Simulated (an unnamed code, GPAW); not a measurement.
# The basis that the transmission of CN in line between two Cr chains needs

Wanted: the zero-bias transmission of CN in line between two Cr chains on a ladder of levels, with run times.

Method: unnamed-code plane waves; Landauer transmission by layers, zero bias, in the first sound run; inputs show where later runs differ, in GPAW 26.7.0 and the unnamed code.

In doubt: warnings of the run leave room for a lower electronic state, so energies may not be the lowest and differences between runs may mislead.

## 1. The starting structure

The cell holds 12 atoms: 10 Cr, 1 C and 1 N. Cell: a = 9.000 Å, b = 9.000 Å, c = 26.276 Å, α = 90.0°, β = 90.0°, γ = 90.0°. Regions: left lead, 5 atoms (5 Cr); channel, 2 atoms (1 C and 1 N); right lead, 5 atoms (5 Cr). Vacuum lies along a and b. The structure is stacked along c, and the current runs across the ab planes.

## 2. Plane waves, PBE

A plane-wave run comes first: its basis does not favour the atoms, so it serves as the reference for the orbital bases.

Input file input.yaml:

```yaml
crystal:
  lattice:
    - [9.0, 0.0, 0.0]
    - [0.0, 9.0, 0.0]
    - [0.0, 0.0, 26.2757]
  atoms:
    - { symbol: Cr, position: [0.5, 0.5, 0.045669573], spin: 4.0 }
    - { symbol: Cr, position: [0.5, 0.5, 0.1370087191], spin: 4.0 }
    - { symbol: Cr, position: [0.5, 0.5, 0.2283478651], spin: 4.0 }
    - { symbol: Cr, position: [0.5, 0.5, 0.3196870112], spin: 4.0 }
    - { symbol: Cr, position: [0.5, 0.5, 0.4110261572], spin: 4.0 }
    - { symbol: C, position: [0.5, 0.5, 0.4780043919] }
    - { symbol: "N", position: [0.5, 0.5, 0.5229128054] }
    - { symbol: Cr, position: [0.5, 0.5, 0.5889738428], spin: 4.0 }
    - { symbol: Cr, position: [0.5, 0.5, 0.6803129888], spin: 4.0 }
    - { symbol: Cr, position: [0.5, 0.5, 0.7716521349], spin: 4.0 }
    - { symbol: Cr, position: [0.5, 0.5, 0.8629912809], spin: 4.0 }
    - { symbol: Cr, position: [0.5, 0.5, 0.954330427], spin: 4.0 }
magnetization:
  spin_polarized: true
kpoints:
  mp_grid: { grid: [1, 1, 3] }
hamiltonian:
  xc: pbe
scf:
  occupations: { method: fermi_dirac, width: 0.1 }
output:
  transmission:
    leads: [[0, 1]]
    e_range: [-2, 2]
    de: 0.05
    kmesh: [1, 1]
    reduced_basis: true
  write_potential: true
  write_density: true
  volumetric_format: npy
  elf: true
```

The run is started by

```console
> dft run input.yaml --threads 2 --pin off --max-ram 4096MiB --backend cpu --events-out ev --progress --plain --runs-dir out
```

Numbers of over 12 decimals in the logs are rounded to 6 here.

The log of the run:

```text
Engine: dft, aarch64-unknown-linux-gnu
Pseudopotentials: kind: paw
Pseudopotential: Cr, paw, valence charge 14, recommended cutoff 420 eV (normal), Cr.paw
Pseudopotential: C, paw, valence charge 4, recommended cutoff 420 eV (normal), C.paw
Pseudopotential: N, paw, valence charge 5, recommended cutoff 420 eV (normal), N.paw
Functional definition: PBE
  parameter kappa = 0.804
  parameter beta = 0.066725
  exchange = pbe_x(kappa = kappa, mu = beta*pi^2/3)
  correlation = pbe_c(beta = beta)
Crystal: 12 atoms, lattice volume = 2128.332 Å³
Basis set: ecut = 420 eV, 41571 PW (Γ)
Bands: 114, of which v1, the nominal top of the filled ones, is band 75 counted from 1 (74 counted from 0)
Symmetry: 8 space group operations
Space group: P4mm (ITA 99), of the structure as read, at distance tolerance 1.3e-4 Å
Magnetic group: BNS 99.163 (UNI 823), of the structure as read, at distance tolerance 1.3e-4 Å
k-points: 2 of 3 (time reversal used)
Non-local potential: Cr, projectors of the file, l = 0: 3, l = 1: 2, l = 2: 3, l = 3: 1
Non-local potential: C, projectors of the file, l = 0: 2, l = 1: 2, l = 2: 1
Non-local potential: N, projectors of the file, l = 0: 2, l = 1: 2, l = 2: 1
PAW form: soft (Blöchl's): semilocal exchange-correlation on the pseudo side does not see the compensation charge
PAW one-centre angular grid: Cr, 590 points (default); XC on 64 Gauss nodes
PAW one-centre angular grid: C, 110 points (default); XC on 64 Gauss nodes
PAW one-centre angular grid: N, 110 points (default); XC on 64 Gauss nodes
Initial density: superposition of atomic densities (neutral atoms: chi_scale 0, normalization atom)
Starting moments: Σ|m| = 40 μB on 10 of 12 sites
Initial wavefunctions: pseudopotential atomic-orbital guess
Functional: x = pbe(κ = 0.804, μ = 0.219515), c = pbe(β = 0.066725)
SCF iter   1: F=—  HF=-34381.509511 eV  |F-HF|=—  |Δ(HF+E_count)|=         —  Δρ=2.29e-2 (↑1.69e-2 ↓2.29e-2)  dr2=5.64e1  dr2_m=2.50e0  M=46.527 μB ∫|m|=47.058 μB  β_m=0.30  ethr=3.10e-3  ⟨swp⟩=8.5  Hψ=1915  notcnv=0
Mixer restart at iter 1: flushing history
preconditioner: auto → LDOS  [metal: Δε(μ)=0.070 eV  Ē_g=4.169 eV  σ=0.100 eV  W_gap=0.17  n_scr=210 (ndim 8)  ℏωp=6.5 eV  f_vac=0.718  D(μ)=13.99/eV (n_scr^D=48)]
spin=Collinear: LDOS preconditioning applied to the charge; magnetization (m = ρ↑ − ρ↓) channel mixes plain (no charge-response kernel on spin).
SCF iter   2: F=—  HF=-34374.982855 eV  |F-HF|=—  |Δ(HF+E_count)|=    6.53e0  Δρ=1.31e-2 (↑1.12e-2 ↓1.31e-2)  dr2=6.82e0  dr2_m=2.05e0  M=46.849 μB ∫|m|=47.193 μB  β_m=0.42  ethr=3.10e-3  ⟨swp⟩=3.5  Hψ=840  notcnv=0  defer=24
SCF iter   3: F=—  HF=-34374.589639 eV  |F-HF|=—  |Δ(HF+E_count)|=   3.93e-1  Δρ=9.71e-3 (↑9.71e-3 ↓9.00e-3)  dr2=1.98e0  dr2_m=1.53e0  M=50.066 μB ∫|m|=50.088 μB  β_m=0.53  ethr=3.10e-3  ⟨swp⟩=2.5  Hψ=802  notcnv=0  defer=24
SCF iter   4: F=—  HF=-34374.400930 eV  |F-HF|=—  |Δ(HF+E_count)|=   1.89e-1  Δρ=3.80e-3 (↑3.80e-3 ↓3.63e-3)  dr2=4.93e-1  dr2_m=2.28e-1  M=50.090 μB ∫|m|=50.113 μB  β_m=0.66  ethr=1.33e-3  ⟨swp⟩=2.2  Hψ=793  notcnv=0  defer=24
SCF iter   5: F=—  HF=-34374.414209 eV  |F-HF|=—  |Δ(HF+E_count)|=   1.33e-2  Δρ=6.11e-4 (↑6.11e-4 ↓5.93e-4)  dr2=2.56e-2  dr2_m=2.65e-3  M=50.100 μB ∫|m|=50.123 μB  β_m=0.65  ethr=3.31e-4  ⟨swp⟩=2.2  Hψ=636  notcnv=0  defer=24
SCF iter   6: F=—  HF=-34374.420846 eV  |F-HF|=—  |Δ(HF+E_count)|=         —  Δρ=7.79e-4 (↑7.79e-4 ↓5.73e-4)  dr2=3.30e-3  dr2_m=8.16e-3  M=50.015 μB ∫|m|=50.038 μB  β_m=0.65  ethr=1.72e-5  ⟨swp⟩=2.0  Hψ=745  notcnv=0  defer=24
SCF iter   7: F=—  HF=-34374.421979 eV  |F-HF|=—  |Δ(HF+E_count)|=   1.13e-3  Δρ=3.16e-4 (↑3.16e-4 ↓3.00e-4)  dr2=5.21e-4  dr2_m=1.72e-3  M=50.025 μB ∫|m|=50.048 μB  β_m=0.83  ethr=2.21e-6  ⟨swp⟩=2.0  Hψ=658  notcnv=0  defer=24
SCF iter   8: F=—  HF=-34374.422908 eV  |F-HF|=—  |Δ(HF+E_count)|=   9.29e-4  Δρ=1.68e-4 (↑1.68e-4 ↓1.06e-4)  dr2=3.22e-4  dr2_m=3.25e-4  M=50.010 μB ∫|m|=50.033 μB  β_m=0.74  ethr=3.49e-7  ⟨swp⟩=2.5  Hψ=829  notcnv=0  defer=24
SCF iter   9: F=—  HF=-34374.422864 eV  |F-HF|=—  |Δ(HF+E_count)|=   4.45e-5  Δρ=3.51e-5 (↑2.80e-5 ↓3.51e-5)  dr2=3.26e-5  dr2_m=1.69e-5  M=50.016 μB ∫|m|=50.039 μB  β_m=0.79  ethr=2.16e-7  ⟨swp⟩=2.5  Hψ=650  notcnv=0  defer=24
SCF iter  10: F=—  HF=-34374.422885 eV  |F-HF|=—  |Δ(HF+E_count)|=   2.12e-5  Δρ=9.80e-6 (↑9.80e-6 ↓8.51e-6)  dr2=4.81e-6  dr2_m=9.48e-7  M=50.016 μB ∫|m|=50.039 μB  β_m=0.76  ethr=2.19e-8  ⟨swp⟩=2.8  Hψ=724  notcnv=0  defer=24
SCF iter  11: F=—  HF=-34374.422887 eV  |F-HF|=—  |Δ(HF+E_count)|=   1.94e-6  Δρ=4.89e-6 (↑4.89e-6 ↓4.71e-6)  dr2=1.06e-6  dr2_m=3.03e-7  M=50.017 μB ∫|m|=50.039 μB  β_m=0.82  ethr=3.23e-9  ⟨swp⟩=2.5  Hψ=667  notcnv=0  defer=24
SCF iter  12: F=—  HF=-34374.422889 eV  |F-HF|=—  |Δ(HF+E_count)|=   1.45e-6  Δρ=2.23e-6 (↑2.19e-6 ↓2.23e-6)  dr2=1.64e-7  dr2_m=7.35e-8  M=50.017 μB ∫|m|=50.040 μB  β_m=0.91  ethr=7.13e-10  ⟨swp⟩=2.8  Hψ=624  notcnv=0  defer=24
SCF iter  13: F=—  HF=-34374.422889 eV  |F-HF|=—  |Δ(HF+E_count)|=   4.08e-7  Δρ=2.14e-6 (↑2.14e-6 ↓1.02e-6)  dr2=1.44e-7  dr2_m=2.77e-8  M=50.017 μB ∫|m|=50.040 μB  β_m=0.81  ethr=1.10e-10  ⟨swp⟩=2.5  Hψ=772  notcnv=0  defer=24
SCF iter  14: F=-34374.422889 eV  HF=-34374.422889 eV  |F-HF|=3.66e-8  |Δ(HF+E_count)|=   5.05e-8  Δρ=8.11e-7 (↑8.11e-7 ↓5.10e-7)  dr2=4.75e-8  dr2_m=3.57e-9  M=50.017 μB ∫|m|=50.040 μB  ethr=6.71e-11  ⟨swp⟩=12.0  Hψ=1897  notcnv=0
SCF 1 converged in 14 iterations: F = -34374.422889 eV  dr2 = 4.75e-8
  greatest PAW one-centre occupation: 1.000 electrons in one spin orbital (limit 2), on the Cr atom at site 4 (counted from 0), in its partial waves of l = 0
the search or the solves at the SCF's close seem to have found levels that the self-consistency loop had missed (the run counts 1). By its estimate they hold under 1e-12 electrons; where the run keeps them, the occupations were computed again with them
smearing (spin ↓): bands 49 to 50 share 0.407 electrons (they would hold 0.491 with every lower band full and every higher one empty; bands counted from 0; each is filled to between 0.2027 and 0.2036 of a full level; at each k-point the levels lie within 1.5e-12 eV, against a smearing width of 0.1000 eV). The entropy term TS of this state is 0.3941 eV
WARN: an SCF from antiferromagnetic starting moments (-4.11, 4.12, -4.13, 4.11, -4.00, 0.00, 0.00, 4.00, -4.09, 4.12, -4.11, 4.11 Bohr magnetons, atom by atom) was not made, by what the run has read of turns of its moments that order reads lower: the deck asks for what bars it, or types moments that do (magnetization.spin_polarized, in the input reference, names some of the keys), or the run goes by scf.lower_state_search: light, the default, which as a rule tries one only behind a close that has lost an order of both signs, or on which an open d or half-filled 4f shell of a PAW file has lost a moment that was set nearer to Hund's than to what is left; [rest of the remark cut]
transmission: 66 of 396 steps passed
transmission: 99 of 396 steps passed
[...]
transmission: 396 of 396 steps passed
WARN: The output density's exchange-correlation potential varies sharply where the density is thin. Do not read a vacuum level from v_tot or v_xc, or from such a field of the output density. On a cell that repeats whose density bears no net charge and no dipole along the vacuum's axis use v_es (v_loc + v_h of the components); under efield.dipole_correction with no amplitude use v_es + v_field, which holds any externa [...]
SCF converged after 14 iterations
Magnetization: 50.0173 μB (99.5087 up, 49.4913 down)
Absolute magnetization: 50.0408 μB (∫|ρ↑−ρ↓|, with the PAW one-centre terms)
Spin contamination: 0.0496 ħ² per cell (⟨S²⟩ above its minimum at these occupations)
Per-site moments (μB) at R_I (Å): [(3.783901, 0.990000), (3.784781, 0.990000), (3.792488, 0.990000), (3.770030, 0.990000), (2.721442, 0.725959), (0.031877, 0.486750), (0.017259, 0.486750), (2.729607, 0.716018), (3.760061, 0.990000), (3.788536, 0.990000), (3.776882, 0.990000), (3.785481, 0.990000)]
Free energy (F): -34374.422889 eV
Harris-Foulkes:  -34374.422889 eV  (|F-HF|=3.66e-8)
Internal energy: -34374.028817 eV  (E = F + TS)
E sigma→0 (E₀):  -34374.225853 eV
Entropy (-TS):   -0.394073 eV (-32.839 meV/atom)
Fermi energy:    -2.157752 eV
--- Per-component energies (eV) ---
  E_band       = -4440.156944
  E_kinetic    = 3644.767669
  E_local      = -44115.682441  (includes V_loc(G=0)·N_el)
  E_nonlocal   = 975.396000
  E_hartree    = 19732.893158
  E_xc         = -1463.556737
  E_vxc        = -1860.765936  (∫ρ·V_xc dr)
  E_paw        = -12260.806747  (= ΣΔE_a)
  E_vpaw       = -2549.662445  (= ΣTr[D̂ρ^β])
  E_aug_tail   = 0.003882  (compensation charges beyond the density's cutoff)
  E_ewald      = -887.043601
  E_smearing   = -0.394073  (= −TS)
  E_closure    = -0.000000  (closes the sum)
  Σ components = -34374.422889   (vs F -34374.422889, Δ=0.00e0)
--- Band table (eV) ---
  k-point 0 ↑: bands = [... 71 lower, -3.6087, -3.6076, -3.5221, -3.5214, -3.4371, -3.4366, -3.3505, -3.3198, ... 35 higher]
  k-point 1 ↑: bands = [... 71 lower, -3.6074, -3.6063, -3.5246, -3.5238, -3.4345, -3.4341, -3.3507, -3.3507, ... 35 higher]
  k-point 0 ↓: bands = [... 71 lower, -0.2385, -0.2385, -0.2247, -0.1830, -0.1735, -0.1477, -0.1362, -0.0783, ... 35 higher]
  k-point 1 ↓: bands = [... 71 lower, -0.2406, -0.2241, -0.1792, -0.1773, -0.1508, -0.1323, -0.1323, -0.0699, ... 35 higher]
--- Transmission ---
  basis      : 717 plane waves across, 33 finite elements along
  points     : 1, standing for a mesh of 1 x 1
  energies   : 81 from -2.000000 to 2.000000 eV about the Fermi level, 0.050000 eV apart; the leads are filled to 0.000000 eV, and channels, transmission and decay are at 0.000000 eV
  crystal 0  : Cr1, at the sites [0, 1], period 2.4000 Å, over 24.00 Å; its Hamiltonian steps by up to 52.1 meV: too much for a lead, lay more layers or, if its atoms are ordered, name the step of that order
    offset         : up to 0.0000 Å between an atom of the period and one for which it stands
    channels       : 3.000000e0 up, 1.000000e0 down
    conductance    : none, the energies end too early or step too widely for 300 K: set another output.transmission.e_range or a lower de, or, where they end at an eighth of basis.ecutwfc, a higher one
  junction   : crystal 0 to crystal 0, 0.70 to 24.57 Å
    transmission   : 1.962606e0 up, 3.886808e-3 down
    error estimate : 1.875998e-5 up, 1.660193e-9 down from the reduction of the transverse basis, at the most 1.600239e-4 at 2.000000 eV
    conductance    : none, the energies end too early or step too widely for 300 K: set another output.transmission.e_range or a lower de, or, where they end at an eighth of basis.ecutwfc, a higher one
```

Elapsed: 8 min, on 2 threads of Arm Neoverse V2, shared host; peak memory 3.3 GiB.

Reading the cycles: dr2 is the Hartree energy of the density residual (eV), the measure of convergence; HF is the Harris–Foulkes estimate of the energy, which meets the free energy F at convergence.

This step gave:

* free energy: -34374.4229 eV
* smearing term TS: 0.3941 eV
* magnetization: 50.02 μB
* absolute magnetization: 50.04 μB
* symmetry operations: 8
* lead level: 0 eV from the Fermi level
* transmission at the Fermi level, spin up: 1.963
* transmission at the Fermi level, spin down: 0.003887
* lead channels, spin up: 3
* lead channels, spin down: 1
* step of the potential along the lead: 52.1 meV
* offset of the lead: 0 Å

Each spin. Transmission, zone mean against energy, zero at the Fermi level:

| energy (eV) | T, spin up | T, spin down |
| --- | --- | --- |
| -2.000 | 1.94 | 0.00109 |
| -1.800 | 1.81 | 0.00366 |
| -1.600 | 1.85 | 0.00552 |
| -1.400 | 1.94 | 0.00639 |
| -1.200 | 1.96 | 0.00657 |
| -1.000 | 1.95 | 0.00636 |
| -0.800 | 1.94 | 0.00598 |
| -0.600 | 1.95 | 0.00556 |
| -0.400 | 1.96 | 0.00514 |
| -0.200 | 1.95 | 0.00464 |
| 0.000 | 1.96 | 0.00389 |
| 0.100 | 2.00 | 0.00330 |
| 0.200 | 0.0511 | 0.00250 |
| 0.400 | 0.0446 | 2.4e-4 |
| 0.600 | 0.0388 | 0.818 |
| 0.800 | 1.21 | 1.25 |
| 1.000 | 1.45 | 1.41 |
| 1.100 | 1.46 | 1.46 |
| 1.200 | 1.45 | 1.52 |
| 1.400 | 1.39 | 1.73 |
| 1.600 | 1.33 | 2.00 |
| 1.650 | 1.32 | 2.00 |
| 1.800 | 1.29 | 1.88 |
| 2.000 | 1.26 | 1.89 |

Each spin. Table of open channels, zone mean by energy, zero at the Fermi level:

| energy (eV) | channels, spin up | channels, spin down |
| --- | --- | --- |
| -2.000 | 4 | 1 |
| -1.800 | 4 | 1 |
| -1.600 | 6 | 1 |
| -1.400 | 6 | 1 |
| -1.200 | 6 | 1 |
| -1.000 | 6 | 1 |
| -0.800 | 4 | 1 |
| -0.600 | 4 | 1 |
| -0.400 | 4 | 1 |
| -0.200 | 3 | 1 |
| 0.000 | 3 | 1 |
| 0.200 | 1 | 1 |
| 0.400 | 1 | 1 |
| 0.600 | 1 | 4 |
| 0.800 | 3 | 4 |
| 1.000 | 3 | 4 |
| 1.200 | 3 | 4 |
| 1.400 | 3 | 4 |
| 1.600 | 3 | 4 |
| 1.800 | 3 | 4 |
| 2.000 | 3 | 6 |

At 0.0000 eV from the Fermi level; k in fractions of b1, b2; points that symmetry leaves. k resolved, by row:

| spin | k1 | k2 | weight | t_junction_0 | channels_crystal_0 |
| --- | --- | --- | --- | --- | --- |
| up | 0 | 0 | 1 | 1.963 | 3 |
| dn | 0 | 0 | 1 | 0.003887 | 1 |

Crystal 0, spin up, k parallel (0, 0); distinct values, listed up to 1.5 1/Å. The Im kz of the slowest decaying states by energy, zero at the Fermi level:

| energy (eV) | decay 1 (Å⁻¹) | decay 2 (Å⁻¹) | decay 3 (Å⁻¹) | decay 4 (Å⁻¹) |
| --- | --- | --- | --- | --- |
| -2.00 | 0.543 | 0.546 | 1.06 | 1.16 |
| -1.85 | 0.426 | 0.428 | 1.04 | 1.14 |
| -1.70 | 0.239 | 0.242 | 1.02 | 1.12 |
| -1.50 | 0.998 | 1.10 | 1.22 | 1.35 |
| -1.35 | 0.980 | 1.08 | 1.20 | 1.34 |
| -1.20 | 0.962 | 1.06 | 1.19 | 1.32 |
| -1.05 | 0.943 | 1.04 | 1.17 | 1.31 |
| -0.90 | 0.925 | 1.02 | 1.15 | 1.29 |
| -0.70 | 0.341 | 0.341 | 0.901 | 0.992 |
| -0.55 | 0.471 | 0.472 | 0.883 | 0.971 |
| -0.40 | 0.563 | 0.564 | 0.865 | 0.950 |
| -0.25 | 0.0695 | 0.636 | 0.636 | 0.848 |
| -0.10 | 0.208 | 0.696 | 0.696 | 0.831 |
| 0.00 | 0.260 | 0.731 | 0.731 | 0.821 |
| 0.10 | 0.302 | 0.763 | 0.763 | 0.810 |
| 0.25 | 0.0551 | 0.353 | 0.795 | 0.806 |
| 0.40 | 0.0711 | 0.396 | 0.781 | 0.828 |
| 0.55 | 0.0566 | 0.432 | 0.768 | 0.802 |
| 0.70 | 0.464 | 0.756 | 0.777 | 0.910 |
| 0.90 | 0.501 | 0.741 | 0.742 | 0.898 |
| 1.05 | 0.526 | 0.712 | 0.733 | 0.874 |
| 1.20 | 0.549 | 0.683 | 0.724 | 0.849 |
| 1.35 | 0.569 | 0.652 | 0.717 | 0.824 |
| 1.50 | 0.589 | 0.620 | 0.710 | 0.798 |
| 1.70 | 0.574 | 0.612 | 0.701 | 0.762 |
| 1.85 | 0.538 | 0.628 | 0.694 | 0.734 |
| 2.00 | 0.498 | 0.644 | 0.688 | 0.704 |

Crystal 0, spin up, k parallel (0, 0). Table of Re kz of states that move upwards by energy, zero at the Fermi level:

| energy (eV) | channel 1 (Å⁻¹) | channel 2 (Å⁻¹) | channel 3 (Å⁻¹) | channel 4 (Å⁻¹) | channel 5 (Å⁻¹) | channel 6 (Å⁻¹) |
| --- | --- | --- | --- | --- | --- | --- |
| -2.000 | -0.719 | -0.719 | 0.391 | 0.675 | - | - |
| -1.800 | -0.649 | -0.649 | 0.491 | 0.704 | - | - |
| -1.600 | -0.584 | -0.584 | 0.180 | 0.183 | 0.578 | 0.732 |
| -1.400 | -0.521 | -0.521 | 0.489 | 0.490 | 0.658 | 0.760 |
| -1.200 | -0.460 | -0.460 | 0.706 | 0.706 | 0.733 | 0.791 |
| -1.000 | -0.401 | -0.401 | 0.792 | 0.837 | 0.935 | 0.935 |
| -0.800 | -0.342 | -0.342 | 0.827 | 0.910 | - | - |
| -0.600 | -0.283 | -0.283 | 0.855 | 1.00 | - | - |
| -0.400 | -0.223 | -0.223 | 0.881 | 1.12 | - | - |
| -0.200 | -0.161 | -0.161 | 0.907 | - | - | - |
| 0.000 | -0.0943 | -0.0943 | 0.932 | - | - | - |
| 0.200 | 0.957 | - | - | - | - | - |
| 0.400 | 0.981 | - | - | - | - | - |
| 0.600 | 1.01 | - | - | - | - | - |
| 0.800 | 0.0915 | 0.0915 | 1.03 | - | - | - |
| 1.000 | 0.158 | 0.158 | 1.06 | - | - | - |
| 1.200 | 0.218 | 0.218 | 1.08 | - | - | - |
| 1.400 | 0.274 | 0.274 | 1.11 | - | - | - |
| 1.600 | 0.328 | 0.328 | 1.14 | - | - | - |
| 1.800 | 0.379 | 0.379 | 1.17 | - | - | - |
| 2.000 | 0.427 | 0.427 | 1.20 | - | - | - |

Crystal 0, spin dn, k parallel (0, 0); distinct values, listed up to 1.5 1/Å. The Im kz of the slowest decaying states by energy, zero at the Fermi level:

| energy (eV) | decay 1 (Å⁻¹) | decay 2 (Å⁻¹) | decay 3 (Å⁻¹) | decay 4 (Å⁻¹) |
| --- | --- | --- | --- | --- |
| -2.00 | 0.831 | 0.873 | 1.16 | 1.20 |
| -1.85 | 0.806 | 0.849 | 1.14 | 1.18 |
| -1.70 | 0.781 | 0.824 | 1.13 | 1.16 |
| -1.50 | 0.745 | 0.789 | 1.10 | 1.14 |
| -1.35 | 0.717 | 0.761 | 1.08 | 1.12 |
| -1.20 | 0.688 | 0.732 | 1.06 | 1.10 |
| -1.05 | 0.657 | 0.700 | 1.04 | 1.08 |
| -0.90 | 0.625 | 0.667 | 1.02 | 1.05 |
| -0.70 | 0.579 | 0.619 | 0.996 | 1.02 |
| -0.55 | 0.542 | 0.579 | 0.975 | 0.999 |
| -0.40 | 0.502 | 0.535 | 0.954 | 0.975 |
| -0.25 | 0.457 | 0.486 | 0.932 | 0.949 |
| -0.10 | 0.408 | 0.431 | 0.909 | 0.922 |
| 0.00 | 0.372 | 0.388 | 0.894 | 0.903 |
| 0.10 | 0.331 | 0.340 | 0.878 | 0.884 |
| 0.25 | 0.247 | 0.257 | 0.854 | 0.854 |
| 0.40 | 0.0720 | 0.148 | 0.821 | 0.829 |
| 0.55 | 0.786 | 0.803 | 0.820 | 0.895 |
| 0.70 | 0.748 | 0.776 | 0.781 | 0.872 |
| 0.90 | 0.692 | 0.723 | 0.738 | 0.839 |
| 1.05 | 0.645 | 0.675 | 0.707 | 0.815 |
| 1.20 | 0.592 | 0.621 | 0.675 | 0.789 |
| 1.35 | 0.530 | 0.558 | 0.641 | 0.762 |
| 1.50 | 0.455 | 0.484 | 0.603 | 0.735 |
| 1.70 | 0.319 | 0.353 | 0.546 | 0.696 |
| 1.85 | 0.129 | 0.189 | 0.495 | 0.666 |
| 2.00 | 0.429 | 0.634 | 0.865 | 1.01 |

Crystal 0, spin dn, k parallel (0, 0). The Re kz of states that move upwards by energy, zero at the Fermi level:

| energy (eV) | channel 1 (Å⁻¹) | channel 2 (Å⁻¹) | channel 3 (Å⁻¹) | channel 4 (Å⁻¹) | channel 5 (Å⁻¹) | channel 6 (Å⁻¹) |
| --- | --- | --- | --- | --- | --- | --- |
| -2.0000 | 0.133 | - | - | - | - | - |
| -1.7500 | 0.248 | - | - | - | - | - |
| -1.5000 | 0.326 | - | - | - | - | - |
| -1.2500 | 0.390 | - | - | - | - | - |
| -1.0000 | 0.446 | - | - | - | - | - |
| -0.7500 | 0.497 | - | - | - | - | - |
| -0.5000 | 0.544 | - | - | - | - | - |
| -0.2500 | 0.588 | - | - | - | - | - |
| 0.0000 | 0.630 | - | - | - | - | - |
| 0.2500 | 0.671 | - | - | - | - | - |
| 0.5000 | -1.13 | -1.13 | 0.0874 | 0.711 | - | - |
| 0.7500 | -0.944 | -0.944 | 0.287 | 0.750 | - | - |
| 1.0000 | -0.818 | -0.818 | 0.399 | 0.788 | - | - |
| 1.2500 | -0.709 | -0.709 | 0.488 | 0.825 | - | - |
| 1.5000 | -0.605 | -0.605 | 0.566 | 0.863 | - | - |
| 1.7500 | -0.497 | -0.497 | 0.636 | 0.901 | - | - |
| 2.0000 | -0.359 | -0.359 | 0.244 | 0.276 | 0.703 | 0.940 |

Table of electrostatic potential energy of an electron (with the applied field's), less the Fermi level, planar mean by z:

| z (Å) | electrostatic potential energy of an electron (with the applied field's), less the Fermi level, planar mean (eV) |
| --- | --- |
| 0.0 | 3.19 |
| 0.5 | 2.74 |
| 1.0 | 2.06 |
| 1.5 | 2.16 |
| 2.0 | 2.95 |
| 2.5 | 3.23 |
| 3.0 | 2.60 |
| 3.5 | 2.02 |
| 4.0 | 2.26 |
| 4.5 | 3.05 |
| 5.0 | 3.14 |
| 5.5 | 2.41 |
| 6.0 | 2.01 |
| 6.5 | 2.42 |
| 7.0 | 3.18 |
| 7.5 | 3.11 |
| 8.0 | 2.33 |
| 8.5 | 2.10 |
| 9.0 | 2.65 |
| 9.5 | 3.25 |
| 10.0 | 2.96 |
| 10.5 | 2.20 |
| 11.0 | 2.17 |
| 11.5 | 2.94 |
| 12.0 | 3.32 |
| 12.5 | 2.74 |
| 13.0 | 3.22 |
| 13.5 | 3.00 |
| 14.0 | 2.99 |
| 14.5 | 3.31 |
| 15.0 | 2.47 |
| 15.5 | 2.06 |
| 16.0 | 2.50 |
| 16.5 | 3.23 |
| 17.0 | 3.10 |
| 17.5 | 2.31 |
| 18.0 | 2.11 |
| 18.5 | 2.69 |
| 19.0 | 3.25 |
| 19.5 | 2.91 |
| 20.0 | 2.13 |
| 20.5 | 2.09 |
| 21.0 | 2.80 |
| 21.5 | 3.20 |
| 22.0 | 2.71 |
| 22.5 | 2.06 |
| 23.0 | 2.19 |
| 23.5 | 3.00 |
| 24.0 | 3.22 |
| 24.5 | 2.56 |
| 25.0 | 2.02 |
| 25.5 | 2.29 |
| 26.0 | 3.07 |

[end of part 1 of 3]

[Logs are printed without paths, hosts, clocks, repeated set-up lines and the standing remarks that a program may print on its own settings, such as how far it seeks lower states.]

[Hosts, paths, dates, database ids (printed as entryN), source tags and the programs' standing remarks are cut or masked in the printed files.]
